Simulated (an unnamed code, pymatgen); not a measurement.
**From a powder pattern to the unit cell**

A single-phase powder gives the lines below with neutrons of λ = 1 Å. Its formula is Mo4H3.

Simulated with pymatgen: kinematic powder neutron diffraction, constant wavelength, bound coherent scattering lengths of natural elements, Lorentz factor 1/(sin² θ cos θ), nuclear scattering alone; isotropic B of 0.75 Å² (Mo) and 1.77 Å² (H). Listed are lines of intensity 0.5 or more between 2° and 50°.

2θ in degrees (relative intensity): 13.502 (3.6), 14.028 (5.4), 19.518 (3.0), 19.889 (12), 24.117 (100), 27.196 (37), 28.273 (69), 33.922 (8.3), 34.590 (2.5), 39.633 (13), 40.412 (6.5), 42.241 (1.9), 42.797 (1.1), 45.432 (3.5), 46.243 (24), 47.614 (47), 49.394 (39)

**Task.** Index the lines, give the cell and say what the absences tell of the space group.

A cell with tetragonal axes accounts for every line: 1/d² = (h² + k²)/a² + l²/c². Least squares over the listed lines gives 1/a² = 0.059649 and 1/c² = 0.055277 Å⁻².

| 2θ (°) | 1/d² obs | hkl | 1/d² calc |
| --- | --- | --- | --- |
| 13.502 | 0.05528 | 001 | 0.05528 |
| 14.028 | 0.05965 | 100 | 0.05965 |
| 19.518 | 0.11493 | 101 | 0.11493 |
| 19.889 | 0.11929 | 110 | 0.11930 |
| 24.117 | 0.17457 | 111 | 0.17457 |
| 27.196 | 0.22110 | 002 | 0.22111 |
| 28.273 | 0.23860 | 200 | 0.23860 |
| 33.922 | 0.34040 | 112 | 0.34041 |
| 34.590 | 0.35353 | 211 | 0.35352 |
| 39.633 | 0.45971 | 202 | 0.45970 |
| 40.412 | 0.47719 | 220 | 0.47719 |
| 42.241 | 0.51935 | 212 | 0.51935 |
| 42.797 | 0.53247 | 221 | 0.53247 |
| 45.432 | 0.59649 | 310 | 0.59649 |
| 46.243 | 0.61680 | 113 | 0.61679 |
| 47.614 | 0.65176 | 311 | 0.65177 |
| 49.394 | 0.69829 | 222 | 0.69830 |

Cell: a = 4.0945 Å, c = 4.2533 Å; volume 71.3 Å³.

In the true structure no condition holds for general hkl: the lattice is primitive. The space group sets no further condition on zones or rows. Absences alone leave P4, P-4, P4/m, P422, P4mm, P-42m, P-4m2 and P4/mmm; intensities must choose among them.

In the model, 1 formula unit of Mo4H3 fills the cell, 10.2 Å³ a site, density 9.01 g/cm³.

The pattern was computed from this structure, Mo4H3, P-42m (no. 111):

| site | atom | x | y | z |
| --- | --- | --- | --- | --- |
| 4n | Mo | 0.2584 | 0.7416 | 0.7382 |
| 1d | H | 1/2 | 1/2 | 0 |
| 1c | H | 0 | 0 | 1/2 |
| 1a | H | 0 | 0 | 0 |

The structure is made up (other elements in a known structure type) and was relaxed with DFT (PBEsol) in that symmetry; it need not be stable.

What the underlying runs cost (Mo4H3), all on 4 threads of Arm Neoverse V1, shared host:

| program | run | level | atoms | k-mesh | cutoff | wall time |
| --- | --- | --- | --- | --- | --- | --- |
| pymatgen | neutron powder pattern | – | – | – | – | 1.5 s |
| unnamed code | cell relaxation | PBEsol | 7 | 6×6×6 | 420 eV | 13 s |

[A formula made up here can match a known compound.]
